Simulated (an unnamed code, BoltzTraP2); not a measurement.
# KLiH2 (invented, alpha-NaFeO2 type): band edges, effective masses and transport, part 2 of 4

Wanted: the gap, valleys, effective masses and constant-relaxation-time transport of KLiH2 (invented, alpha-NaFeO2 type).

unnamed code; DFT LDA, scalar-relativistic, plane waves, PAW.

So far, gap on the ground-state mesh (eV): step 2 (a first look on a coarse mesh) 3.03; step 3 (relaxing cell and atoms) 2.79.

**4. Relaxing the structure**

Band edges move by tens of meV for each per cent of volume, so cell and ions are relaxed before anything is read from the bands.

Contents of input.yaml:

```yaml
crystal:
  lattice:
    - [1.6707980485, 0.9646355373, 5.6712808116]
    - [-1.6707980485, 0.9646355373, 5.6712808116]
    - [0.0, -1.9292715718, 5.671280727]
  atoms:
    - { symbol: Li, position: [1.0, 0.0, 0.0] }
    - { symbol: K, position: [0.5, 0.5, 0.5] }
    - { symbol: H, position: [0.2702722964, 0.2702722964, 0.2702722964] }
    - { symbol: H, position: [0.7297277036, 0.7297277036, 0.7297277036] }
kpoints:
  mp_grid: { grid: [9, 9, 9] }
hamiltonian:
  xc: lda
scf:
  occupations: { method: gaussian, width: 0.02 }
output:
  forces: true
  stress: true
  eigenvalues: true
  write_density: true
  write_potential: true
  elf: true
  volumetric_format: npy
relax:
  adjacent_minimum: "off"
  f_tol: 0.005
  max_steps: 80
  cell: { stress_tol: 0.05 }
```

The run is started by

```console
> dft run input.yaml --threads 2 --pin off --max-ram 5120MiB --backend cpu --events-out ev --progress --plain --runs-dir out
```

Numbers of over 12 decimals in the logs are rounded to 6 here.

The log of the run:

```text
[...]
Crystal: 4 atoms, lattice volume = 54.843 Å³
Basis set: ecut = 420 eV, 1075 PW (Γ), FFT grids on a1−a2, a2, −a2+a3
Bands: 11, of which v1, the nominal top of the filled ones, is band 7 counted from 1 (6 counted from 0)
Symmetry: 12 space group operations
[...]
k-points: 85 of 729
[...]
SCF iter   1: F=—  HF=-1730.036799 eV  |F-HF|=—  |Δ(HF+E_count)|=         —  Δρ=1.16e-2  dr2=7.31e-2  ethr=1.77e-3  ⟨swp⟩=5.9  Hψ=6476  notcnv=0
[...]
SCF iter   6: F=-1730.006256 eV  HF=-1730.006256 eV  |F-HF|=3.18e-9  |Δ(HF+E_count)|=   1.80e-8  Δρ=2.07e-6  dr2=4.80e-9  ethr=7.14e-10  ⟨swp⟩=7.4  Hψ=4709  notcnv=0
SCF 1 converged in 6 iterations: F = -1730.006256 eV  dr2 = 4.80e-9
[...]
relax step   1: F+E_penalty+E_count = -1730.00625643 eV  Δ(F+E_penalty+E_count) = +0.000e0 eV  max|allowed force component| = 4.117e-2 eV/Å  Δτ_max = 0.0000 Å  P = -0.445 GPa  Ω = 54.843 Å³  (6 SCF iters, dr2 threshold 1.00e-7 eV, accepted)
Crystal: 4 atoms, lattice volume = 53.923 Å³
Basis set: ecut = 420 eV, 1051 PW (Γ), FFT grids on a1−a2, a2, −a2+a3
[...]
SCF iter   5: F=-1730.006667 eV  HF=-1730.006667 eV  |F-HF|=4.43e-10  |Δ(HF+E_count)|=   6.53e-8  Δρ=5.33e-6  dr2=7.49e-9  ethr=2.86e-9  ⟨swp⟩=8.1  Hψ=5878  notcnv=0
SCF 2 converged in 5 iterations: F = -1730.006667 eV  dr2 = 7.49e-9
relax step   2: F+E_penalty+E_count = -1730.00666707 eV  Δ(F+E_penalty+E_count) = -4.106e-4 eV  max|allowed force component| = 7.324e-2 eV/Å  Δτ_max = 0.0332 Å  P = +0.129 GPa  Ω = 53.923 Å³  energy of the carried Pulay correction = +3.359e-4 eV  (5 SCF iters, dr2 threshold 4.00e-7 eV, accepted)
Crystal: 4 atoms, lattice volume = 54.087 Å³
[...]
SCF iter   4: F=-1730.008292 eV  HF=-1730.008292 eV  |F-HF|=1.47e-8  |Δ(HF+E_count)|=   4.42e-7  Δρ=3.40e-5  dr2=2.34e-7  ethr=2.39e-9  ⟨swp⟩=6.6  Hψ=4818  notcnv=0
SCF 3 converged in 4 iterations: F = -1730.008292 eV  dr2 = 2.34e-7
relax step   3: F+E_penalty+E_count = -1730.00829233 eV  Δ(F+E_penalty+E_count) = -1.625e-3 eV  max|allowed force component| = 5.429e-3 eV/Å  Δτ_max = 0.0207 Å  P = -0.071 GPa  Ω = 54.087 Å³  energy of the carried Pulay correction = +2.758e-4 eV  (4 SCF iters, dr2 threshold 3.35e-7 eV, accepted)
[...]
relax step   4: F+E_penalty+E_count = -1730.00839669 eV  Δ(F+E_penalty+E_count) = -1.044e-4 eV  max|allowed force component| = 7.242e-4 eV/Å  Δτ_max = 0.0019 Å  P = -0.036 GPa  Ω = 53.972 Å³  energy of the carried Pulay correction = +3.181e-4 eV  (4 SCF iters, dr2 threshold 2.23e-8 eV, accepted)
[...]
SCF iter   1: F=—  HF=-1730.008098 eV  |F-HF|=—  |Δ(HF+E_count)|=         —  Δρ=3.02e-5  dr2=5.87e-8  ethr=3.62e-7  ⟨swp⟩=2.7  Hψ=8591  notcnv=0
eigensolver tolerance schedule: the retry pair's looser diagonalisation over-reported the residual by 861.31 of it (diagonalisation noise at 0.11 of the residual, at the tolerance the schedule requests for it); recorded, not acted on — ethr = c·dr2/N_el stays at c = 1.0e-1
[...]
SCF iter   2: F=—  HF=-1730.008098 eV  |F-HF|=—  |Δ(HF+E_count)|=   2.64e-7  Δρ=1.49e-5  dr2=1.28e-8  ethr=4.20e-10  ⟨swp⟩=2.0  Hψ=1450  notcnv=0
[...]
SCF iter   4: F=-1730.008098 eV  HF=-1730.008098 eV  |F-HF|=2.96e-12  |Δ(HF+E_count)|=  8.75e-11  Δρ=2.18e-7  dr2=1.13e-11  ethr=1.00e-12  ⟨swp⟩=4.1  Hψ=4029  notcnv=0
SCF 5 converged in 4 iterations: F = -1730.008098 eV  dr2 = 1.13e-11
relax step   5: F+E_penalty+E_count = -1730.00809818 eV  Δ(F+E_penalty+E_count) = +2.985e-4 eV  max|allowed force component| = 7.251e-4 eV/Å  Δτ_max = 0.0000 Å  P = -0.041 GPa  Ω = 53.972 Å³  stress off target by 4.75e-2 GPa  SCF on the basis re-selected at this cell (its energy is not comparable with the rows above)  (4 SCF iters)
[...]
SCF converged after 4 iterations
Free energy (F): -1730.008098 eV
[...]
Internal energy: -1730.008098 eV  (E = F + TS)
E sigma→0 (E₀):  -1730.008098 eV
Fermi energy:    3.644286 eV
[...]
--- Forces (eV/Å), atoms counted from 1 ---
  atom   1  Li     0.00000000     0.00000000     0.00000000
  atom   2  K      0.00000000     0.00000000     0.00000000
  atom   3  H      0.00000000    -0.00000000     0.00072506
  atom   4  H      0.00000000     0.00000000    -0.00072506
  max |Σ_I F_I| component: 5.26e-31 eV/Å
--- Stress (GPa, compression-positive) ---
       -0.047507       0.000000       0.000000
        0.000000      -0.047507      -0.000000
        0.000000      -0.000000      -0.028001
  P = ⅓ Tr σ = -0.0410 GPa (-0.410 kbar)
--- Band table (eV; the first three rows and the last of 85) ---
  k-point 0: bands = [... 3 lower, -10.3529, -10.3529, -1.5122, 1.4667, 5.0584, 9.6557, 9.6557, 11.7208]
  k-point 1: bands = [... 3 lower, -10.5083, -10.3837, -1.3090, 1.4976, 5.3886, 8.9284, 9.9551, 11.4132]
  k-point 2: bands = [... 3 lower, -10.7531, -10.4605, -0.7665, 1.6050, 6.1532, 7.7788, 9.9563, 10.7547]
  k-point 84: bands = [... 3 lower, -10.5082, -10.3838, -0.5341, 0.2208, 6.7207, 8.9310, 9.9078, 10.0741]
--- Relaxed structure (4 steps of the walk, 4 accepted, 1 SCFs on fresh bases) ---
[...]
cell:  # Å, volume = 53.9715 Å³
    - [1.658694, 0.957647, 5.662930]
    - [-1.658694, 0.957647, 5.662930]
    - [0, -1.915295, 5.662930]
  atoms:
    - { symbol: Li, position: [1.0, 0.0, 0.0] }
    - { symbol: K, position: [0.5, 0.5, 0.5] }
    - { symbol: H, position: [0.269650, 0.269650, 0.269650] }
    - { symbol: H, position: [0.730350, 0.730350, 0.730350] }
```

The job ended after 3 s (2 threads of AMD EPYC 9R45, shared host; peak memory 0.43 GiB).

The steps of the relaxation:

| step | energy less that of the first step (eV) | largest force component (eV/Å) | pressure (GPa) | volume (Å³) |
| --- | --- | --- | --- | --- |
| 1 | 0.0000 | 0.0412 | -0.44 | 54.84 |
| 2 | -0.0004 | 0.0732 | 0.13 | 53.92 |
| 3 | -0.0020 | 0.0054 | -0.07 | 54.09 |
| 4 | -0.0021 | 0.0007 | -0.04 | 53.97 |
| 5* | -0.0018 | 0.0007 | -0.04 | 53.97 |

Relaxation steps marked * repeat the geometry before them on a plane-wave basis chosen anew for their cell, so energy and pressure can jump there.

The run keeps the 12 symmetry operations that it works with, so distortions that break them were not tested.

| conventional cell, symmetrised | before | after | change |
| --- | --- | --- | --- |
| a (Å) | 3.342 | 3.317 | -0.7 % |
| b (Å) | 3.342 | 3.317 | -0.7 % |
| c (Å) | 17.014 | 16.989 | -0.1 % |
| volume (Å³/atom) | 13.71 | 13.49 | -1.6 % |

The atoms that moved most (Å, as changes of fractional coordinates times the final cell):

```
atom     dx     dy      dz  length
  H4  0.000  0.000   0.011   0.011
  H3  0.000  0.000  -0.011   0.011
```

Final coordinates:

```xyz
4
Lattice="1.6587 0.9576 5.6629 -1.6587 0.9576 5.6629 0.0000 -1.9153 5.6629" Properties=species:S:1:pos:R:3 pbc="T T T"
Li    1.6587    0.9576    5.6629
K     0.0000    0.0000    8.4944
H     0.0000    0.0000    4.5810
H     0.0000    0.0000   12.4078
```

Numbers from this step:

| Quantity | Value |
| --- | --- |
| free energy | -1730.0081 eV |
| pressure | -0.04101 GPa |
| energy per atom | -432.5020 eV |
| volume per atom | 13.49 Å³ |
| VBM k | 0.1111, 0.1111, -0.4444 |
| gap on the ground-state mesh | 2.829 eV |
| direct gap on the ground-state mesh | 3.077 eV |

Valence density in the ac plane of the conventional cell at fractional y = 0.000, with atoms of Li and K and H within 0.2 Å of it. It is the smooth field of the valence electrons, not physical close to the nuclei.

Ten steps, logarithmic in the rise over the least value, from '0' (0.0 e/Å³) to '9' (4.8 e/Å³), each cell a mean:
```
87411111111258
00011122211100
00001222211000
00012344432100
11112344332111
44321111112234
66432100012356
33211100011223
00001111111000
00011122211100
55432111112345
99864210135789
98764210124688
43321111111234
00011122211000
11111111111111
43321100011234
66432100112356
33221111112233
00112344432110
00012344432100
00001122211000
00011122211100
98511111111269
```
Columns run along a (3.3 Å), rows up along c (17.0 Å), edges of the conventional cell, whose origin can differ from the input's. Atoms in or near the plane, at fractional coordinates: Li at (0.00, 0.00), K at (0.00, 0.50), H at (0.00, 0.27), H at (0.00, 0.73).

ELF in the ac plane of the conventional cell at fractional y = 0.000, with atoms of Li and K and H within 0.2 Å of it. It is the smooth field of the valence electrons, not physical close to the nuclei.

Ten even steps from '_' (0.12 × 1e-1) to '@' (9.99 × 1e-1), each cell a mean:
```
**==::__..--======::..__::++
____..::==****##**++--..____
________............________
________::==++++++--::______
--::..__..--==++==--......::
@@@@%%++--..______..--**%%@@
@@@@@@@@##--..__..==%%@@@@@@
%%%%**++::..______..--++##%%
........::::------::........
______..--**%%%%##++--..____
++++==::....::--::....::==++
####%%##++..______--**%%%%##
##%%%%##==..______::++##%%%%
----::....::==++==::....::--
______..==**##%%##++--..____
::::....................::::
@@@@%%**==..______::++##%%@@
@@@@@@@@##--..__..==%%@@@@@@
%%%%**--::..........::==##%%
....__..::==++**++--..____..
________..--======::..______
______....::::::::......____
______::==**######++--..____
%%##--____::::--::..__..==##
```
Columns run along a (3.3 Å), rows up along c (17.0 Å), edges of the conventional cell, whose origin can differ from the input's. Atoms in or near the plane, at fractional coordinates: Li at (0.00, 0.00), K at (0.00, 0.50), H at (0.00, 0.27), H at (0.00, 0.73).

Electrostatic potential energy in the ac plane of the conventional cell at fractional y = 0.000, with atoms of Li and K and H within 0.2 Å of it. With pseudopotentials it is smooth inside the atoms' cores, unlike the true potential.

Ten even steps from '0' (-32 eV) to '9' (7 eV), each cell a mean:
```
34689999999753
99999999999999
99999999999999
99888777788899
99988877788999
88999999999998
14899999999972
99999999999999
99999999999999
99999999999999
66789999998876
00047889886200
00257899887410
78899999999887
99999999999999
99999999999999
89999999999999
13899999999972
99999998999999
99988777788899
99988877788899
99999999999999
88999999999988
12589999998742
```
Columns run along a (3.3 Å; values clipped at the 3rd and 97th percentile), rows up along c (17.0 Å), edges of the conventional cell, whose origin can differ from the input's. Atoms in or near the plane, at fractional coordinates: Li at (0.00, 0.00), K at (0.00, 0.50), H at (0.00, 0.27), H at (0.00, 0.73).

**5. Tight relaxation**

The runs that follow take small differences, which need a base closer to rest than an ordinary relaxation gives.

Contents of input.yaml:

```yaml
crystal:
  lattice:
    - [1.6586943991, 0.9576474923, 5.6629301901]
    - [-1.6586943991, 0.9576474923, 5.6629301901]
    - [0.0, -1.9152954812, 5.6629301061]
  atoms:
    - { symbol: Li, position: [1.0, 0.0, 0.0] }
    - { symbol: K, position: [0.5, 0.5, 0.5] }
    - { symbol: H, position: [0.269650045, 0.269650045, 0.269650045] }
    - { symbol: H, position: [0.730349955, 0.730349955, 0.730349955] }
kpoints:
  mp_grid: { grid: [9, 9, 9] }
hamiltonian:
  xc: lda
scf:
  occupations: { method: fixed }
output:
  forces: true
  stress: true
  eigenvalues: true
relax:
  adjacent_minimum: "off"
  f_tol: 0.001
  max_steps: 60
  cell: { stress_tol: 0.01 }
```

The log of the run:

```text
[...]
Crystal: 4 atoms, lattice volume = 53.972 Å³
Basis set: ecut = 420 eV, 1051 PW (Γ), FFT grids on a1−a3, a2−a3, a3
Bands: 11, of which v1, the nominal top of the filled ones, is band 7 counted from 1 (6 counted from 0)
Symmetry: 12 space group operations
[...]
k-points: 85 of 729
[...]
--- Relaxed structure (3 steps of the walk, 3 accepted, 1 SCFs on fresh bases) ---
[...]
cell:  # Å, volume = 53.8670 Å³
    - [1.657256, 0.956817, 5.661773]
    - [-1.657256, 0.956817, 5.661773]
    - [0, -1.913635, 5.661773]
  atoms:
    - { symbol: Li, position: [1.0, 0.0, 0.0] }
    - { symbol: K, position: [0.5, 0.5, 0.500000] }
    - { symbol: H, position: [0.269703, 0.269703, 0.269703] }
    - { symbol: H, position: [0.730297, 0.730297, 0.730297] }
[key lines of the parts left out:]
SCF converged after 5 iterations
Free energy (F): -1730.008113 eV
Fermi energy:    2.244954 eV
P = ⅓ Tr σ = -0.0023 GPa (-0.023 kbar)
```

Run time: 2.1 s. Hardware: 2 threads; peak memory 0.42 GiB; 3.9 s of CPU time.

Little changed from the start: no atom moved by 0.005 Å and no cell edge by 0.1 %.

Numbers from this step:

```yaml
pressure: -0.002315 GPa
volume_per_atom: 13.47 Å³
gap_on_the_ground_state_mesh: 2.825 eV
direct_gap_on_the_ground_state_mesh: 3.074 eV
```

**6. Bands over the whole zone**

A mesh of 18×18×18 points at fixed density shows where the extrema lie and feeds the interpolation.

Contents of input.yaml:

```yaml
crystal:
  lattice:
    - [1.6572564134, 0.9568172709, 5.6617733107]
    - [-1.6572564134, 0.9568172709, 5.6617733107]
    - [0.0, -1.9136350383, 5.6617732268]
  atoms:
    - { symbol: Li, position: [1.0, 0.0, 0.0] }
    - { symbol: K, position: [0.5, 0.5, 0.5] }
    - { symbol: H, position: [0.2697027782, 0.2697027782, 0.2697027782] }
    - { symbol: H, position: [0.7302972218, 0.7302972218, 0.7302972218] }
kpoints:
  mp_grid: { grid: [9, 9, 9] }
  band_path:
    path:
      - [[0.0, 0.0, 0.0], [0.5, 0.5, 0.5], [0.81429355, 0.18570645, 0.5]]
      - [[0.5, -0.18570645, 0.18570645], [0.5, 0.0, 0.0], [0.0, 0.0, 0.0], [0.34285322, -0.34285322, 0.0]]
      - [[0.65714678, 0.0, 0.34285322], [0.5, 0.0, 0.5], [0.0, 0.0, 0.0]]
    npoints: 8
hamiltonian:
  xc: lda
scf:
  occupations: { method: gaussian, width: 0.01 }
  n_extra_bands: 10
output:
  eigenvalues: true
  boltztrap: { nscf_kmesh: [18, 18, 18] }
checkpoint:
  read: start.run
  write: ck
  compress: false
  write_wavefunctions: false
  write_every: 100000
```

The log of the run:

```text
[...]
Crystal: 4 atoms, lattice volume = 53.867 Å³
Basis set: ecut = 420 eV, 1051 PW (Γ), FFT grids on a1−a3, a2−a3, a3
Bands: 17, of which v1, the nominal top of the filled ones, is band 7 counted from 1 (6 counted from 0)
Symmetry: 12 space group operations
[...]
k-points: 85 of 729
[...]
SCF iter   3: F=-1730.008113 eV  HF=-1730.008113 eV  |F-HF|=8.19e-12  |Δ(HF+E_count)|=  1.46e-11  Δρ=3.96e-7  dr2=1.71e-11  ethr=1.00e-12  ⟨swp⟩=1.0  Hψ=3230  notcnv=0
SCF 1 converged in 3 iterations: F = -1730.008113 eV  dr2 = 1.71e-11
[...]
NSCF: frozen V_eff on 59 k-points
[...]
SCF converged after 3 iterations
Free energy (F): -1730.008113 eV
[...]
Internal energy: -1730.008113 eV  (E = F + TS)
E sigma→0 (E₀):  -1730.008113 eV
Fermi energy:    3.657260 eV
[...]
--- Band table (eV; the first three rows and the last of 85) ---
  k-point 0: bands = [... 3 lower, -10.3408, -10.3408, -1.5043, 1.4779, 5.0695, 9.6686, 9.6686, 11.7314, ... 6 higher]
  k-point 1: bands = [... 3 lower, -10.4972, -10.3718, -1.3008, 1.5089, 5.4007, 8.9424, 9.9689, 11.4324, ... 6 higher]
  k-point 2: bands = [... 3 lower, -10.7437, -10.4491, -0.7576, 1.6167, 6.1666, 7.7940, 9.9769, 10.7721, ... 6 higher]
  k-point 84: bands = [... 3 lower, -10.4971, -10.3719, -0.5256, 0.2318, 6.7296, 8.9454, 9.9219, 10.0909, ... 6 higher]
```

Wall time 2.7 s (2 threads); peak memory 0.54 GiB.

The electronic bands at the labelled points (eV, zero at the Fermi level of the run; v1 is the highest filled band, c1 the lowest empty one):

```
     point     v2     v1    c1    c2    c3    c4
         Γ  -5.16  -2.18  1.41  6.01  6.01  8.07
   halfway  -4.86  -2.82  2.09  5.99  5.99  7.60
         T  -4.27  -3.67  2.78  5.97  5.97  7.21
   halfway  -3.71  -2.46  3.74  4.02  4.72  5.02
        H2  -2.26  -1.92  2.85  3.02  3.82  4.39
jump to H0  -2.26  -1.92  2.85  3.02  3.82  4.39
   halfway  -2.78  -1.57  2.19  3.56  3.56  5.17
         L  -3.16  -1.38  1.62  3.12  4.14  6.27
   halfway  -4.25  -2.00  2.66  3.92  5.94  7.00
         Γ  -5.16  -2.18  1.41  6.01  6.01  8.07
   halfway  -3.92  -1.93  3.18  3.47  5.21  6.13
        S0  -2.12  -2.06  2.87  3.10  3.65  4.54
jump to S2  -2.12  -2.06  2.87  3.10  3.65  4.54
   halfway  -2.44  -2.03  1.97  3.31  4.45  5.59
         F  -2.58  -2.12  1.51  3.29  4.64  6.68
   halfway  -4.13  -2.17  2.81  3.98  5.22  7.21
         Γ  -5.16  -2.18  1.41  6.01  6.01  8.07
```

The electronic bands as a text plot (rows in eV, shown from -5.2 to 5.9 only; labels by their first letter):

```
    5.7 |     ++ +         ++        ++ +           +          +
    5.2 |       + ++++    +      +  +       +++            ++ +
    4.7 |         +++   ++      +        ++    +++++ ++++++
    4.3 |        +   +++     +++   +       + +++    +        +
    3.8 |        ++    +++ ++    ++          ++ ++++      +++
    3.4 |       +  ++     +++ +++           +  +  ++++++++
    2.9 |    +++     +++++   +               ++++++       +++
    2.4 |   +                   ++++       +       +         +
    2.0 | ++              +++ ++    +    ++         ++   +    +
    1.5 |+                   +       ++++             +++      ++
    1.1 |
    0.6 |
    0.1 |
   -0.3 |
   -0.8 |
   -1.2 |                   **
   -1.7 |            *** ***  ****          ****
   -2.2 |*         **  ***        **********    *****************
   -2.6 | **      *   *   *                    *    *****
   -3.1 |        *   *     *****                         *
   -3.5 |   ***** ***           *            **           *
   -4.0 |     ****               *          *              **
   -4.5 |   **                    **       *                 *
   -4.9 |***                        *******                   ***
         Γ   T        H|H    L         Γ         S|S   F        Γ
```

The path shows an indirect gap of 2.79 eV (valence top at L, conduction bottom at Γ). The least direct gap is 3.00 eV.

**7. Locating the extrema**

An extremum need not lie on a mesh point. Small steps around each candidate give slope and curvature, and a Newton step moves towards the true extremum.

input.yaml, the sections that differ from step 6:

```yaml
kpoints:
  mp_grid: { grid: [9, 9, 9] }
output:
  eigenvalues: true
  eigenstates:
    kpoints:
      - [0.222222222, -0.333333333, -0.333333333]
      - [0.23848713, -0.349598242, -0.333333333]
      - [0.23161277, -0.323942786, -0.352114433]
      - [0.277788894, -0.277766661, -0.277766662]
      - [0.240363369, -0.33819424, -0.346613576]
      - [0.227083129, -0.35147448, -0.32005309]
      - [0.27301482, -0.30554279, -0.294041763]
      - [0.194431679, -0.384125931, -0.372624903]
      - [0.268153913, -0.287401643, -0.307322006]
      - [0.189570772, -0.365984784, -0.385905146]
      - [0.205957314, -0.317068425, -0.333333333]
      - [0.212831675, -0.342723881, -0.314552233]
      - [0.16665555, -0.388900005, -0.388900004]
      - [0.204081075, -0.328472426, -0.32005309]
      - [0.217361315, -0.315192187, -0.346613576]
      - [0.171429625, -0.361123877, -0.372624903]
      - [0.250012766, -0.282540736, -0.294041763]
      - [0.176290532, -0.379265024, -0.35934466]
      - [0.254873673, -0.300681883, -0.28076152]
# crystal, hamiltonian, scf, checkpoint: as in step 6
```

The log of the run:

```text
[...]
Crystal: 4 atoms, lattice volume = 53.867 Å³
Basis set: ecut = 420 eV, 1051 PW (Γ), FFT grids on a1−a3, a2−a3, a3
Bands: 17, of which v1, the nominal top of the filled ones, is band 7 counted from 1 (6 counted from 0)
Symmetry: 12 space group operations
[...]
k-points: 85 of 729
[...]
SCF iter   3: F=-1730.008113 eV  HF=-1730.008113 eV  |F-HF|=8.19e-12  |Δ(HF+E_count)|=  1.46e-11  Δρ=3.96e-7  dr2=1.71e-11  ethr=1.00e-12  ⟨swp⟩=1.0  Hψ=3230  notcnv=0
SCF 1 converged in 3 iterations: F = -1730.008113 eV  dr2 = 1.71e-11
[...]
SCF converged after 3 iterations
Free energy (F): -1730.008113 eV
[...]
Internal energy: -1730.008113 eV  (E = F + TS)
E sigma→0 (E₀):  -1730.008113 eV
Fermi energy:    3.657260 eV
[...]
--- Band table (eV; the first three rows and the last of 85) ---
  k-point 0: bands = [... 3 lower, -10.3408, -10.3408, -1.5043, 1.4779, 5.0695, 9.6686, 9.6686, 11.7314, ... 6 higher]
  k-point 1: bands = [... 3 lower, -10.4972, -10.3718, -1.3008, 1.5089, 5.4007, 8.9424, 9.9689, 11.4324, ... 6 higher]
  k-point 2: bands = [... 3 lower, -10.7437, -10.4491, -0.7576, 1.6167, 6.1666, 7.7940, 9.9769, 10.7721, ... 6 higher]
  k-point 84: bands = [... 3 lower, -10.4971, -10.3719, -0.5256, 0.2318, 6.7296, 8.9454, 9.9219, 10.0909, ... 6 higher]
```

Run time: 0.71 s. Hardware: 2 threads; peak memory 0.4 GiB.

[end of part 2 of 4]

[Launcher and loader lines and one remark on files are left out of these logs.]

[Logs are printed without paths, hosts, clocks, repeated set-up lines and the standing remarks that a program may print on its own settings, such as how far it seeks lower states.]

[Hosts, paths, dates, database ids (printed as entryN), source tags and the programs' standing remarks are cut or masked in the printed files.]
